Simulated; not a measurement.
# The 1T-PdTe2 bilayer (AA) between two gates

Aim: screening and gap of the neutral 1T-PdTe2 bilayer (AA) between oppositely charged gates.

Main program and level: unnamed code; plane-wave DFT, PBE-D3(BJ), built-in PAW, in the first sound run; inputs show where later runs differ.

Most raw output is cut from this account.

**1. The starting structure**

The cell holds 6 atoms: 4 Te and 2 Pd. Its edges and angles: a = 4.030 Å, b = 4.030 Å, c = 47.782 Å, α = 90.0°, β = 90.0°, γ = 120.0°. Regions: layer 1: 1T-PdTe2, 3 atoms (2 Te and 1 Pd); layer 2: 1T-PdTe2, 3 atoms (2 Te and 1 Pd). Vacuum lies along c.

Coordinates:

```cif
data_structure
_symmetry_space_group_name_H-M 'P 1'
_symmetry_Int_Tables_number 1
_cell_length_a 4.0300
_cell_length_b 4.0300
_cell_length_c 47.7820
_cell_angle_alpha 90.000
_cell_angle_beta 90.000
_cell_angle_gamma 120.000
_cell_volume 672.06
loop_
_atom_site_label
_atom_site_type_symbol
_atom_site_fract_x
_atom_site_fract_y
_atom_site_fract_z
_atom_site_occupancy
Te1 Te 0.66667 0.33333 0.41229 1
Pd2 Pd 0.00000 0.00000 0.43888 1
Te3 Te 0.33333 0.66667 0.46547 1
Te4 Te 0.66667 0.33333 0.53453 1
Pd5 Pd 0.00000 0.00000 0.56112 1
Te6 Te 0.33333 0.66667 0.58771 1
```

**2. Relaxing the slab**

The starting cell is a guess, so the in-plane lattice and the atoms are relaxed first, with the slab cut off from its images along the normal.

File input.yaml:

```yaml
crystal:
  lattice:
    - [4.03, 0.0, 0.0]
    - [-2.015, 3.4900823773, 0.0]
    - [0.0, 0.0, 47.7819959333]
  atoms:
    - { symbol: Te, position: [0.6666666667, 0.3333333333, 0.4122891816] }
    - { symbol: Pd, position: [0.0, 0.0, 0.4388786733] }
    - { symbol: Te, position: [0.3333333333, 0.6666666667, 0.465468165] }
    - { symbol: Te, position: [0.6666666667, 0.3333333333, 0.534531835] }
    - { symbol: Pd, position: [0.0, 0.0, 0.5611213267] }
    - { symbol: Te, position: [0.3333333333, 0.6666666667, 0.5877108184] }
  periodic: [true, true, false]
kpoints:
  mp_grid: { grid: [12, 12, 1] }
hamiltonian:
  xc: pbe
  dispersion: d3bj
scf:
  occupations: { method: fermi_dirac, width: 0.05 }
  convergence: { dr2_threshold: 1.0e-09 }
relax:
  f_tol: 0.004
  max_steps: 90
  cell: {}
output:
  write_potential: true
  write_density: true
  volumetric_format: npy
```

Command:

```sh
$ dft run input.yaml --threads 4 --pin off --max-ram 16384MiB --backend cpu --events-out ev --progress --plain --runs-dir out
```

It took 2 min on 4 threads of Arm Neoverse V1, shared host; peak memory 1.5 GiB.

Step by step:

```tsv
step	energy less that of the first step (eV)	largest force component (eV/Å)	volume (Å³)
1	0.0000	1.1398	672.06
2	-0.2384	0.4911	672.92
3	-0.4462	0.1710	658.45
4	-0.4450	0.4858	652.99
5	-0.4824	0.0740	656.89
6	-0.4890	0.0251	658.34
7	-0.4896	0.0141	660.46
8	-0.4898	0.0036	662.78
9*	-0.4892	0.0035	662.78
```

Relaxation steps marked * repeat the geometry before them on a plane-wave basis chosen anew for their cell, so energy and pressure can jump there. Relaxation step 4 was tried and not accepted.

The run keeps the 12 symmetry operations that it works with, so distortions that break them were not tested.

```tsv
cell as run	before	after	change
a (Å)	4.030	4.002	-0.7 %
b (Å)	4.030	4.002	-0.7 %
```

The atoms that moved most (Å, along periodic axes as changes of fractional coordinates times the final cell, across vacuum about the mean position):

```tsv
atom	dx	dy	dz	length
Te4	0.000	0.000	-0.464	0.464
Te3	0.000	0.000	0.464	0.464
Pd5	0.000	0.000	-0.368	0.368
Pd2	0.000	0.000	0.368	0.368
Te6	0.000	0.000	-0.226	0.226
Te1	0.000	0.000	0.226	0.226
```

Final coordinates:

```cif
data_structure
_symmetry_space_group_name_H-M 'P 1'
_symmetry_Int_Tables_number 1
_cell_length_a 4.0021
_cell_length_b 4.0021
_cell_length_c 47.7820
_cell_angle_alpha 90.000
_cell_angle_beta 90.000
_cell_angle_gamma 120.000
_cell_volume 662.78
loop_
_atom_site_label
_atom_site_type_symbol
_atom_site_fract_x
_atom_site_fract_y
_atom_site_fract_z
_atom_site_occupancy
Te1 Te 0.66667 0.33333 0.41702 1
Pd2 Pd 0.00000 0.00000 0.44657 1
Te3 Te 0.33333 0.66667 0.47519 1
Te4 Te 0.66667 0.33333 0.52481 1
Pd5 Pd 0.00000 0.00000 0.55343 1
Te6 Te 0.33333 0.66667 0.58298 1
```

This step gave:

```yaml
energy_at_zero_smearing: -41869.7177 eV
```

The lattice constant a goes from 4.030 to 4.002 Å.

**3. Gated layer, displacement field 0, start network**

The slab is cut off from its images along the normal. Two sheets of opposite charge stand for the gates, so the stack stays neutral in a displacement field; barriers ahead of the sheets keep electrons from leaking to them. The uncharged case sets the zero.

The cell differs from the one that the last finished run ended in (c 47.782 → 46.330 Å).

File input.yaml:

```yaml
crystal:
  lattice:
    - [4.002086028, 0.0, 0.0]
    - [-2.001043014, 3.4659081684, 0.0]
    - [0.0, 0.0, 46.3301631305]
  atoms:
    - { symbol: Te, position: [0.6666666667, 0.3333333333, 0.4144168443] }
    - { symbol: Pd, position: [0.0, 0.0, 0.4449006076] }
    - { symbol: Te, position: [0.3333333333, 0.6666666667, 0.4744100046] }
    - { symbol: Te, position: [0.6666666667, 0.3333333333, 0.5255899954] }
    - { symbol: Pd, position: [0.0, 0.0, 0.5550993924] }
    - { symbol: Te, position: [0.3333333333, 0.6666666667, 0.5855831557] }
  periodic: [true, true, false]
  symmetry: { detect: true }
kpoints:
  mp_grid: { grid: [24, 24, 1] }
  band_path:
    path: [[0, 0, 0], [0.5, 0, 0], [0.33333333, 0.33333333, 0], [0, 0, 0]]
    npoints: 16
hamiltonian:
  xc: pbe
  dispersion: d3bj
scf:
  occupations: { method: fermi_dirac, width: 0.02585 }
  convergence: { dr2_threshold: 1.0e-10 }
output:
  forces: true
  eigenvalues: true
  dos: { projected: true, e_range: [-3, 3], de: 0.01 }
  write_potential: true
  write_density: true
  volumetric_format: npy
  elf: true
external_charges:
  - { charge: 0, barrier: 10, axis: 3, height: 30.63, sigma: 0.25 }
  - { charge: 0, barrier: 10, axis: 3, height: 15.7, sigma: 0.25 }
```

Run time: 2.4 min. Hardware: 4 threads; peak memory 2.4 GiB.

This step gave:

```
energy at zero smearing                                                             : -41869.7013 eV
potential beyond the upper barrier and gate, less the barrier, from the Fermi level : 4.543 eV
```

Running mean over a fixed 2.8 Å (it still follows the layers) of the planar mean; beyond a gate it holds the 10 eV model barrier. The electron's electrostatic potential energy less the Fermi level by z:

z (Å), electron's electrostatic potential energy less the Fermi level (eV) and a bar from the least value:
```
        4       14.5 ##############################
        5       14.5 ##############################
        6       14.5 ##############################
        7       14.5 ##############################
        8       14.5 ##############################
        9       14.5 ##############################
       10       14.5 ##############################
       11       14.5 ##############################
       12       14.5 ##############################
       13       14.5 ##############################
       14       14.5 ##############################
       15       12.1 ##########################
       16        8.4 #####################
       17        4.4 ##############
       18        2.0 ###########
       19       -1.4 ######
       20       -4.8 
       21       -5.1 
       22       -3.0 ###
       23       -0.9 ######
       24       -2.1 #####
       25       -4.8 
       26       -5.1 
       27       -2.8 ###
       28        1.2 ##########
       29        3.2 #############
       30        7.2 ###################
       31       10.9 ########################
       32       14.2 #############################
       33       14.5 ##############################
       34       14.5 ##############################
       35       14.5 ##############################
       36       14.5 ##############################
       37       14.5 ##############################
       38       14.5 ##############################
       39       14.5 ##############################
       40       14.5 ##############################
       41       14.5 ##############################
       42       14.5 ##############################
```

The density of states has structure finer than the step of the table below, so its rows give means over 0.1 eV, whole bins alone (the curve runs from -3 to 1.99 eV). Peaks (eV: height): -2.97: 10.2, -2.56: 10.1, -1.77: 9.99, 0.11: 8.35, 0.80: 9.60, 1.32: 8.88, 1.75: 11.7.

Density of states against energy, zero at the Fermi level; means over each step:

```tsv
energy (eV)	density of states (states/eV a cell)
-2.9	6.72
-2.8	5.66
-2.7	5.64
-2.6	6.48
-2.5	7.61
-2.4	6.30
-2.3	4.71
-2.2	5.21
-2.1	5.08
-2.0	3.93
-1.9	4.98
-1.8	8.03
-1.7	4.97
-1.6	4.06
-1.5	3.87
-1.4	3.88
-1.3	3.92
-1.2	4.82
-1.1	5.07
-1.0	4.14
-0.9	3.60
-0.8	2.92
-0.7	2.73
-0.6	2.45
-0.5	1.87
-0.4	1.92
-0.3	2.37
-0.2	2.91
-0.1	2.31
0.0	2.52
0.1	4.74
0.2	4.36
0.3	4.57
0.4	3.10
0.5	2.31
0.6	2.40
0.7	4.24
0.8	6.54
0.9	3.76
1.0	1.73
1.1	2.71
1.2	3.44
1.3	6.50
1.4	4.31
1.5	3.68
1.6	4.93
1.7	8.37
1.8	5.65
1.9	1.59
```

Projected DOS per atom over height of the atomic layer and energy from the Fermi level. Layers: Te Pd Te Te Pd Te from below.

Ten even steps from '0' (0.09 states/eV) to '9' (2.18 states/eV), each cell a mean:
```
102201
427724
214412
213312
101101
513315
201102
412214
311113
201102
201102
201102
302203
513315
412214
312213
624426
322223
332233
464464
363363
292292
```
Columns: height of the atomic layer (Å) from 19.2 to 27.1 (not evenly spaced); rows upwards: energy from the Fermi level (eV) from -2.98 to 1.97.

The electronic bands at the labelled points (eV, zero at the Fermi level):

```tsv
point	band 47	band 48	band 49	band 50	band 51	band 52	band 53	band 54
Γ	-0.58	0.00	0.00	0.83	1.24	1.24	1.81	1.81
halfway	-1.33	-1.27	-0.75	-0.17	-0.08	0.86	1.49	1.79
M	-2.63	-2.32	-1.89	-0.97	0.55	0.76	1.38	1.90
halfway	-2.55	-2.17	-1.73	-1.33	0.29	0.60	1.05	1.77
K	-2.45	-2.04	-1.80	-1.80	-0.03	-0.03	1.58	1.58
halfway	-1.47	-1.30	-1.10	-0.48	0.44	0.74	0.83	1.87
Γ	-0.58	0.00	0.00	0.83	1.24	1.24	1.81	1.81
```

ELF in the ca plane at fractional y = 0.000, with atoms of Pd within 0.2 Å of it. It is the smooth field of the valence electrons, not physical close to the nuclei.

Ten even steps from '0' (0.00) to '9' (0.69), each cell a mean:
```
00000000000000000001236756732100012367567421
00000000000000000112334676433210123346764333
00000000000000002345653343355421245543433566
00000000000000124788876333577753467764335788
00000000000000147999876434677764577764346778
00000000000000247999776434677764677764346778
00000000000000136898876433677753577764336788
00000000000000013567764333467632357653334677
00000000000000001134443465334311134434653344
00000000000000000012235777632200012357776322
00000000000000000001237646742100012377467421
```
Columns run along c (16.0 Å, from fractional 0.26 to 0.60 of the cell), rows up along a (4.0 Å). Atoms in or near the plane, at fractional coordinates: Pd at (0.44, 0.00), Pd at (0.56, 0.00).

Valence density in the ca plane at fractional y = 0.000, with atoms of Pd within 0.2 Å of it. It is the smooth field of the valence electrons, not physical close to the nuclei.

Ten steps, logarithmic in the rise over the least value, from '0' (0 e/Å³) to '9' (13 e/Å³), each cell a mean:
```
00000000000000000000126899631000001268997310
00000000000000000000124677421100001246774211
00000000000000000001122343221110111223432211
00000000000000000011222222222111112222222222
00000000000000000112222111222221122221112222
00000000000000000112222111222221122221112222
00000000000000000012222111222211122222112222
00000000000000000011122222222111111222222221
00000000000000000001123565321100011234653211
00000000000000000000125898521000001257986310
00000000000000000000126999731000001369997310
```
Columns run along c (16.0 Å, from fractional 0.26 to 0.60 of the cell), rows up along a (4.0 Å). Atoms in or near the plane, at fractional coordinates: Pd at (0.44, 0.00), Pd at (0.56, 0.00).

Electrostatic potential energy in the ca plane at fractional y = 0.000, with atoms of Pd within 0.2 Å of it. With pseudopotentials it is smooth inside the atoms' cores, unlike the true potential.

Values in eV, 6 rows by 16 columns, each cell a mean:
```
 10  10  10   9   1   0   0  -3 -38 -33  -3  -1  -3 -33 -38  -3
 10  10  10   9   1   0  -1  -4  -9  -9  -4  -2  -4  -9  -9  -4
 10  10  10   9   1   0  -3  -9  -4  -5  -9  -4  -9  -5  -4  -9
 10  10  10   9   1   0  -3  -8  -4  -5  -8  -4  -8  -5  -4  -8
 10  10  10   9   1   0  -1  -3 -16 -14  -3  -2  -3 -14 -16  -3
 10  10  10   9   1   0   0  -4 -42 -38  -3  -1  -3 -38 -42  -4
```
Columns run along c (16.0 Å, from fractional 0.26 to 0.60 of the cell; values clipped at the 3rd and 97th percentile), rows up along a (4.0 Å). Atoms in or near the plane, at fractional coordinates: Pd at (0.44, 0.00), Pd at (0.56, 0.00).

There is no gap.

**4. Gated layer, displacement field 0.905 V/nm**

Edit input.yaml of step 3 so:

```diff
@@ -28,3 +28,2 @@
   eigenvalues: true
-  dos: { projected: true, e_range: [-3, 3], de: 0.01 }
   write_potential: true
@@ -32,5 +31,6 @@
   volumetric_format: npy
-  elf: true
 external_charges:
   - { charge: 0, barrier: 10, axis: 3, height: 30.63, sigma: 0.25 }
+  - { charge: -0.006935, axis: 3, height: 32.13, sigma: 0.5 }
   - { charge: 0, barrier: 10, axis: 3, height: 15.7, sigma: 0.25 }
+  - { charge: 0.006935, axis: 3, height: 14.2, sigma: 0.5 }
```

It took 2.5 min on 4 threads; peak memory 2.1 GiB.

Numbers from this step:

| Quantity | Value |
| --- | --- |
| energy at zero smearing | -41869.6991 eV |
| potential beyond the upper barrier and gate, less the barrier, from the Fermi level | 4.877 eV |

The electronic bands at the labelled points (eV, zero at the Fermi level):

```tsv
point	band 47	band 48	band 49	band 50	band 51	band 52	band 53	band 54
Γ	-0.58	0.00	0.00	0.83	1.24	1.24	1.81	1.81
halfway	-1.33	-1.27	-0.75	-0.17	-0.07	0.86	1.49	1.79
M	-2.63	-2.32	-1.89	-0.97	0.55	0.76	1.38	1.90
halfway	-2.55	-2.17	-1.73	-1.33	0.29	0.60	1.05	1.77
K	-2.45	-2.04	-1.81	-1.80	-0.03	-0.03	1.58	1.58
halfway	-1.47	-1.30	-1.10	-0.48	0.44	0.74	0.83	1.87
Γ	-0.58	0.00	0.00	0.83	1.24	1.24	1.81	1.81
```

There is no gap.

Of the bands kept, 3 cross the Fermi level on this path.

**5. Gated layer, displacement field 1.81 V/nm**

Edit input.yaml of step 4 so:

```diff
@@ -33,4 +33,4 @@
   - { charge: 0, barrier: 10, axis: 3, height: 30.63, sigma: 0.25 }
-  - { charge: -0.006935, axis: 3, height: 32.13, sigma: 0.5 }
+  - { charge: -0.013871, axis: 3, height: 32.13, sigma: 0.5 }
   - { charge: 0, barrier: 10, axis: 3, height: 15.7, sigma: 0.25 }
-  - { charge: 0.006935, axis: 3, height: 14.2, sigma: 0.5 }
+  - { charge: 0.013871, axis: 3, height: 14.2, sigma: 0.5 }
```

It took 2.4 min on 4 threads; peak memory 2.1 GiB.

There is no gap.

**6. Gated layer, displacement field 2.71 V/nm**

Edit input.yaml of step 5 so:

```diff
@@ -33,4 +33,4 @@
   - { charge: 0, barrier: 10, axis: 3, height: 30.63, sigma: 0.25 }
-  - { charge: -0.013871, axis: 3, height: 32.13, sigma: 0.5 }
+  - { charge: -0.020806, axis: 3, height: 32.13, sigma: 0.5 }
   - { charge: 0, barrier: 10, axis: 3, height: 15.7, sigma: 0.25 }
-  - { charge: 0.013871, axis: 3, height: 14.2, sigma: 0.5 }
+  - { charge: 0.020806, axis: 3, height: 14.2, sigma: 0.5 }
```

Wall time 2.6 min (4 threads); peak memory 2.1 GiB.

(Part 1 of 2 ends here.)

[Logs are printed without paths, hosts, clocks, repeated set-up lines and the standing remarks that a program may print on its own settings, such as how far it seeks lower states.]

[Hosts, paths, dates, database ids (printed as entryN), source tags and the programs' standing remarks are cut or masked in the printed files.]

[Maps of the electrostatic potential energy from the program leave out the sawtooth potential of an applied field or a dipole correction, so their vacuum need not be flat; planar profiles and work functions include it.]
